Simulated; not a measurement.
**4-layer alpha-Al2Se3 ferroelectric layer (AB) in a perpendicular field**

Aim: how the 4-layer alpha-Al2Se3 ferroelectric layer (AB) screens a field along its normal, and what the field does to its bands. A positive field points along +c.

Calculated with an electronic-structure code; plane-wave DFT, PBE-D3(BJ), built-in PAW.

Most raw output is cut from this account.

**1. Set-up**

The cell holds 20 atoms: 12 Se and 8 Al. Its edges and angles: a = 3.790 Å, b = 3.790 Å, c = 102.448 Å, α = 90.0°, β = 90.0°, γ = 120.0°. Regions: layer 1: alpha-Al2Se3 ferroelectric layer, 5 atoms (3 Se and 2 Al); layer 2: alpha-Al2Se3 ferroelectric layer, 5 atoms (3 Se and 2 Al); layer 3: alpha-Al2Se3 ferroelectric layer, 5 atoms (3 Se and 2 Al); layer 4: alpha-Al2Se3 ferroelectric layer, 5 atoms (3 Se and 2 Al). Vacuum lies along c.

**2. Relaxation**

The starting cell is a guess, so the in-plane lattice and the atoms are relaxed first, with the slab cut off from its images along the normal.

Input file input.yaml:

```yaml
crystal:
  lattice:
    - [3.79, 0.0, 0.0]
    - [-1.895, 3.2822362803, 0.0]
    - [0.0, 0.0, 102.448473841]
  atoms:
    - { symbol: Se, position: [0.0, 0.0, 0.3255294955] }
    - { symbol: Al, position: [0.3333333333, 0.6666666667, 0.3379258429] }
    - { symbol: Se, position: [0.3333333333, 0.6666666667, 0.3614498634] }
    - { symbol: Al, position: [0.6666666667, 0.3333333333, 0.3778691571] }
    - { symbol: Se, position: [0.0, 0.0, 0.3900704126] }
    - { symbol: Se, position: [0.6666666667, 0.3333333333, 0.4203295261] }
    - { symbol: Al, position: [0.0, 0.0, 0.4327258735] }
    - { symbol: Se, position: [0.0, 0.0, 0.456249894] }
    - { symbol: Al, position: [0.3333333333, 0.6666666667, 0.4726691878] }
    - { symbol: Se, position: [0.6666666667, 0.3333333333, 0.4848704432] }
    - { symbol: Se, position: [0.0, 0.0, 0.5151295568] }
    - { symbol: Al, position: [0.3333333333, 0.6666666667, 0.5275259042] }
    - { symbol: Se, position: [0.3333333333, 0.6666666667, 0.5510499247] }
    - { symbol: Al, position: [0.6666666667, 0.3333333333, 0.5674692184] }
    - { symbol: Se, position: [0.0, 0.0, 0.5796704739] }
    - { symbol: Se, position: [0.6666666667, 0.3333333333, 0.6099295874] }
    - { symbol: Al, position: [0.0, 0.0, 0.6223259349] }
    - { symbol: Se, position: [0.0, 0.0, 0.6458499554] }
    - { symbol: Al, position: [0.3333333333, 0.6666666667, 0.6622692491] }
    - { symbol: Se, position: [0.6666666667, 0.3333333333, 0.6744705045] }
  periodic: [true, true, false]
kpoints:
  mp_grid: { grid: [12, 12, 1] }
hamiltonian:
  xc: pbe
  dispersion: d3bj
scf:
  occupations: { method: fermi_dirac, width: 0.05 }
  convergence: { dr2_threshold: 1.0e-09 }
relax:
  f_tol: 0.004
  max_steps: 90
  cell: {}
output:
  write_potential: true
  write_density: true
  volumetric_format: npy
```

Started as:

```bash
$ dft run input.yaml --threads 4 --pin off --max-ram 16384MiB --backend cpu --events-out ev --progress --plain --runs-dir out
```

It took 28 min on 4 threads of Arm Neoverse V1, shared host; peak memory 4.4 GiB; 1.8 h of CPU time.

Relaxation path:

```
step  energy less that of the first step (eV)  largest force component (eV/Å)  volume (Å³)
   1                                   0.0000                          1.2685      1274.43
   2                                  -0.8472                          0.3761      1251.57
   3                                  -0.9104                          0.1799      1234.01
   4                                  -0.9292                          0.0556      1235.16
   5                                  -0.9383                          0.1030      1237.52
   6                                  -0.9399                          0.0379      1239.29
   7                                  -0.9401                          0.0137      1239.74
   8                                  -0.9401                          0.0007      1239.62
  9*                                  -0.9386                          0.0007      1239.62
```

Relaxation steps marked * repeat the geometry before them on a plane-wave basis chosen anew for their cell, so energy and pressure can jump there.

Forces are held to the 6 operations that the run works with; a distortion that breaks them can't arise in this run.

```
cell as run  before  after  change
      a (Å)   3.790  3.738  -1.4 %
      b (Å)   3.790  3.738  -1.4 %
```

The atoms that moved most (Å, along periodic axes as changes of fractional coordinates times the final cell, across vacuum about the mean position):

```
atom     dx     dy      dz  length
 Se1  0.000  0.000   0.698   0.698
Al19  0.000  0.000  -0.614   0.614
Se20  0.000  0.000  -0.606   0.606
 Al2  0.000  0.000   0.558   0.558
Se18  0.000  0.000  -0.483   0.483
 Se3  0.000  0.000   0.469   0.469
Al17  0.000  0.000  -0.402   0.402
 Se6  0.000  0.000   0.401   0.401
```

Numbers from this step:

| Item | Value |
| --- | --- |
| energy at zero smearing | -69951.4484 eV |

The lattice constant a goes from 3.790 to 3.738 Å.

**3. Single point, field 0, start network**

A sawtooth potential applies the field, turning back in the middle of the vacuum. With the dipole correction the typed value is the field outside the slab. The induced dipole is small, so the SCF threshold is tight.

The cell differs from the one that the last finished run ended in (c 102.448 → 52.445 Å).

Input file input.yaml:

```yaml
crystal:
  lattice:
    - [3.7378810622, 0.0, 0.0]
    - [-1.8689405311, 3.2370999562, 0.0]
    - [0.0, 0.0, 52.444720609]
  atoms:
    - { symbol: Se, position: [0.0, 0.0, 0.1716092658] }
    - { symbol: Al, position: [0.3333333333, 0.6666666667, 0.193158492] }
    - { symbol: Se, position: [0.3333333333, 0.6666666667, 0.2374191954] }
    - { symbol: Al, position: [0.6666666667, 0.3333333333, 0.2668828577] }
    - { symbol: Se, position: [0.0, 0.0, 0.2906382109] }
    - { symbol: Se, position: [0.6666666667, 0.3333333333, 0.3511349609] }
    - { symbol: Al, position: [0.0, 0.0, 0.3725209914] }
    - { symbol: Se, position: [0.0, 0.0, 0.4168925601] }
    - { symbol: Al, position: [0.3333333333, 0.6666666667, 0.4462269247] }
    - { symbol: Se, position: [0.6666666667, 0.3333333333, 0.4700250566] }
    - { symbol: Se, position: [0.0, 0.0, 0.5295609182] }
    - { symbol: Al, position: [0.3333333333, 0.6666666667, 0.5509605464] }
    - { symbol: Se, position: [0.3333333333, 0.6666666667, 0.5953389347] }
    - { symbol: Al, position: [0.6666666667, 0.3333333333, 0.6246605952] }
    - { symbol: Se, position: [0.0, 0.0, 0.648460237] }
    - { symbol: Se, position: [0.6666666667, 0.3333333333, 0.7090263555] }
    - { symbol: Al, position: [0.0, 0.0, 0.7304190587] }
    - { symbol: Se, position: [0.0, 0.0, 0.7748190518] }
    - { symbol: Al, position: [0.3333333333, 0.6666666667, 0.8044070939] }
    - { symbol: Se, position: [0.6666666667, 0.3333333333, 0.8283907342] }
kpoints:
  mp_grid: { grid: [12, 12, 1] }
  band_path:
    path: [[0, 0, 0], [0.5, 0, 0], [0.33333333, 0.33333333, 0], [0, 0, 0]]
    npoints: 16
hamiltonian:
  xc: pbe
  dispersion: d3bj
scf:
  occupations: { method: fermi_dirac, width: 0.02585 }
  convergence: { dr2_threshold: 1.0e-10 }
efield:
  axis: 3
  dipole_correction: true
  ramp_position: 0.97
  ramp_width: 0.06
  amplitude: 0
output:
  dos: { projected: true, e_range: [-6, 5] }
  write_potential: true
  write_density: true
  volumetric_format: npy
  elf: true
```

Elapsed: 4.4 min, on 4 threads; peak memory 3.7 GiB.

Numbers from this step:

```yaml
energy_at_zero_smearing: -69951.4497 eV
work_function_upper_face: 6.401 eV
work_function_lower_face: 3.012 eV
dipole_along_the_normal: -0.2266 e·Å
step_between_the_vacuum_levels: 3.389 eV
```

The electron's electrostatic potential energy less the Fermi level oscillates, so the rows of the table below give means over windows of 4.66 Å about each position, cut where the curve ends. Its maxima inside the range that stand out by 2 % of the span (Å: eV): 11.9: -2.81, 16.6: 0.251, 21.3: -2.23, 26.1: 0.691, 30.6: -1.64, 35.4: 1.44, 40.1: -1.05. Its minima: 9.6: -5.66, 14.0: -4.99, 18.9: -5.02, 23.3: -4.43, 28.4: -4.44, 32.6: -3.84, 37.7: -3.86, 42.1: -3.21.

Running mean over a fixed 2.8 Å (it still follows the layers) of the planar mean; the ramp of the sawtooth is left out. Table of electron's electrostatic potential energy less the Fermi level by z; means over each step:

```
z (Å)  electron's electrostatic potential energy less the Fermi level (eV)
 6.12                                                                 1.97
10.78                                                                -3.99
15.44                                                                -2.47
20.10                                                                -3.35
24.76                                                                -2.00
29.42                                                                -2.74
34.08                                                                -1.37
38.74                                                                -2.12
43.40                                                              0.00957
48.06                                                                 6.36
```

The density of states has structure finer than the step of the table below, so its rows give means over 0.25 eV, whole bins alone (the curve runs from -6 to 1.99 eV). Peaks (eV: height): -5.500: 16.0, -4.840: 17.7, -4.350: 16.8, -4.240: 19.3, -3.550: 16.0, -2.330: 19.1, -0.570: 15.6.

Density of states against energy, zero at the Fermi level; means over each step:

```
energy (eV)  density of states (states/eV a cell)
      -5.75                                  7.75
      -5.50                                  10.6
      -5.25                                  9.58
      -5.00                                  8.58
      -4.75                                  12.6
      -4.50                                  10.6
      -4.25                                  15.4
      -4.00                                  12.9
      -3.75                                  12.1
      -3.50                                  14.4
      -3.25                                  11.7
      -3.00                                  11.4
      -2.75                                  12.7
      -2.50                                  13.0
      -2.25                                  14.2
      -2.00                                  10.4
      -1.75                                  10.6
      -1.50                                  8.49
      -1.25                                  8.15
      -1.00                                  7.89
      -0.75                                  4.11
      -0.50                                  6.59
      -0.25                                  1.62
       0.00                                  1.16
       0.25                                  1.06
       0.50                                  2.71
       0.75                                  3.08
       1.00                                  4.26
       1.25                                  6.37
       1.50                                  6.73
       1.75                                  7.81
```

Projected DOS per atom over height of the atomic layer and energy from the Fermi level. Layers: Se Al Se Al Se Se Al Se Al Se Se Al Se Al Se Se Al Se Al Se from below.

Values in states/eV, 12 rows by 16 columns, each cell a mean:
```
0.47 0.71 0.42 0.27 0.58 0.73 0.36 0.25 0.39 0.44 0.25 0.18 0.06 0.07 0.03 0.03
0.60 0.75 0.34 0.23 0.36 0.40 0.23 0.17 0.04 0.05 0.02 0.02 0.00 0.00 0.00 0.00
0.36 0.41 0.22 0.17 0.02 0.03 0.01 0.01 0.00 0.00 0.00 0.00 0.00 0.00 0.01 0.02
0.01 0.01 0.00 0.00 0.00 0.00 0.00 0.00 0.00 0.03 0.03 0.09 0.07 0.49 0.52 1.46
0.00 0.00 0.00 0.00 0.00 0.04 0.05 0.15 0.10 0.53 0.56 1.56 0.22 0.43 0.48 1.42
0.01 0.07 0.09 0.24 0.11 0.54 0.57 1.63 0.23 0.39 0.45 1.18 0.30 0.40 0.52 0.78
0.10 0.55 0.58 1.67 0.23 0.40 0.47 1.16 0.36 0.43 0.56 0.81 1.16 0.50 0.64 0.64
0.14 0.38 0.47 1.12 0.41 0.44 0.57 0.73 1.18 0.51 0.62 0.62 1.20 0.40 0.35 0.42
0.49 0.46 0.63 0.78 1.32 0.50 0.60 0.64 1.21 0.41 0.35 0.42 1.06 0.54 0.48 0.46
1.42 0.49 0.57 0.57 1.14 0.41 0.35 0.44 1.07 0.55 0.48 0.50 0.75 0.61 0.61 0.35
1.22 0.42 0.33 0.44 1.03 0.56 0.49 0.48 0.65 0.54 0.57 0.36 0.18 0.18 0.27 0.24
1.07 0.65 0.59 0.48 0.59 0.49 0.51 0.33 0.16 0.17 0.26 0.24 0.38 0.51 0.53 0.38
```
Columns: height of the atomic layer (Å) from 9 to 43.4 (not evenly spaced); rows upwards: energy from the Fermi level (eV) from -5.96 to 1.96.

Electronic bands along the path, in eV, zero at the Fermi level:

```
  point  band 105  band 106  band 107  band 108  band 109  band 110  band 111  band 112
      Γ     -0.50     -0.50     -0.05     -0.05      0.20      0.94      1.52      1.58
halfway     -1.26     -0.88     -0.76     -0.16      0.75      1.38      1.43      1.91
      M     -1.59     -1.07     -0.90     -0.47     -0.07      0.44      0.54      0.98
halfway     -1.75     -1.45     -1.20     -0.55      0.49      1.14      1.24      1.67
      K     -2.00     -1.73     -1.12     -0.46      0.44      1.01      1.54      1.70
halfway     -1.35     -1.11     -0.88     -0.66      1.41      1.77      2.05      2.36
      Γ     -0.50     -0.50     -0.05     -0.05      0.20      0.94      1.52      1.58
```

Valence density in the ca plane at fractional y = 0.000, with atoms of Se and Al within 0.2 Å of it. It is the smooth field of the valence electrons, not physical close to the nuclei.

Ten steps, logarithmic in the rise over the least value, from '0' (0 e/Å³) to '9' (28 e/Å³), each cell a mean:
```
00000000000000000125885210000000001258852100
00000000000000000013443210000000001234431000
00000000000000000001222100000011001122210000
00000000000000000000111100001111111111100000
00000000000000000000000000001122110000000000
00000000000000000000001000001111111110000000
00000000000000000001111100000111101111110000
00000000000000000012332110000000001123321000
00000000000000000124764210000000001247742100
00000000000000000126996210000000001269962100
```
Columns run along c (16.0 Å, from fractional 0.03 to 0.33 of the cell), rows up along a (3.7 Å). Atoms in or near the plane, at fractional coordinates: Se at (0.17, 0.00), Se at (0.29, 0.00).

Electrostatic potential energy in the ca plane at fractional y = 0.000, with atoms of Se and Al within 0.2 Å of it. With pseudopotentials it is smooth inside the atoms' cores, unlike the true potential.

Ten even steps from '0' (-15 eV) to '9' (9 eV), each cell a mean:
```
99999999999999999830330279999999998304403899
99999999999999999861001588999999988610016999
99999999999999999986445778899888887764578999
99999999999999999998877667888777776778899999
99999999999999999999876556788766765678999999
99999999999999999998876656888767766678999999
99999999999999999987666677888888877777789999
99999999999999999973113678899999888731147999
99999999999999999840110378999999998402205899
99999999999999999821441279999999997215512899
```
Columns run along c (16.0 Å, from fractional 0.03 to 0.33 of the cell; values clipped at the 3rd and 97th percentile), rows up along a (3.7 Å). Atoms in or near the plane, at fractional coordinates: Se at (0.17, 0.00), Se at (0.29, 0.00).

ELF in the ca plane at fractional y = 0.000, with atoms of Se and Al within 0.2 Å of it. It is the smooth field of the valence electrons, not physical close to the nuclei.

Ten even steps from '0' (0.00) to '9' (0.88), each cell a mean:
```
00000000000001368998437762000000025773489830
00000000000000247999888862001221125888899610
00000000000000024678888852124565324788887301
00000000000000001234566642346788743566542002
00000000000000000001123323467899853332100004
00000000000000000012345433457899853444321003
00000000000000012466778752235677534677765101
00000000000000136899888862112343225888898510
00000000000001258999668862000000025886699820
00000000000001368998226762000000025762389940
```
Columns run along c (16.0 Å, from fractional 0.03 to 0.33 of the cell), rows up along a (3.7 Å). Atoms in or near the plane, at fractional coordinates: Se at (0.17, 0.00), Se at (0.29, 0.00).

The work function of the upper face is 6.40 eV.

**4. Atoms held, field 0.1 V/Å**

input.yaml, as its differences from that of step 3:

```diff
@@ -42,5 +42,4 @@
   ramp_width: 0.06
-  amplitude: 0
+  amplitude: 0.1
 output:
-  dos: { projected: true, e_range: [-6, 5] }
   write_potential: true
@@ -48,2 +47 @@
   volumetric_format: npy
-  elf: true
```

Wall time 3.9 min (4 threads); peak memory 3.3 GiB; 15 min of CPU time.

The dipole is 0.0173 e·Å, 0.244 e·Å from its value without field.

**5. Atoms held, field -0.1 V/Å**

input.yaml, as its differences from that of step 4:

```diff
@@ -42,3 +42,3 @@
   ramp_width: 0.06
-  amplitude: 0.1
+  amplitude: -0.1
 output:
```

Elapsed: 4.1 min, on 4 threads; peak memory 3.3 GiB; 16 min of CPU time.

The dipole is -0.471 e·Å, -0.244 e·Å from its value without field.

(Part 1 of 2 ends here.)

[Logs are printed without paths, hosts, clocks, repeated set-up lines and the standing remarks that a program may print on its own settings, such as how far it seeks lower states.]

[Hosts, paths, dates, database ids (printed as entryN), source tags and the programs' standing remarks are cut or masked in the printed files.]

[Maps of the electrostatic potential energy from the program leave out the sawtooth potential of an applied field or a dipole correction, so their vacuum need not be flat; planar profiles and work functions include it.]

[The density of states shown here was stored with 400 of the rows of the run's finer table, so its peaks can read low, often by over a quarter, or be missed, and its means over a window can be off by a tenth or more.]
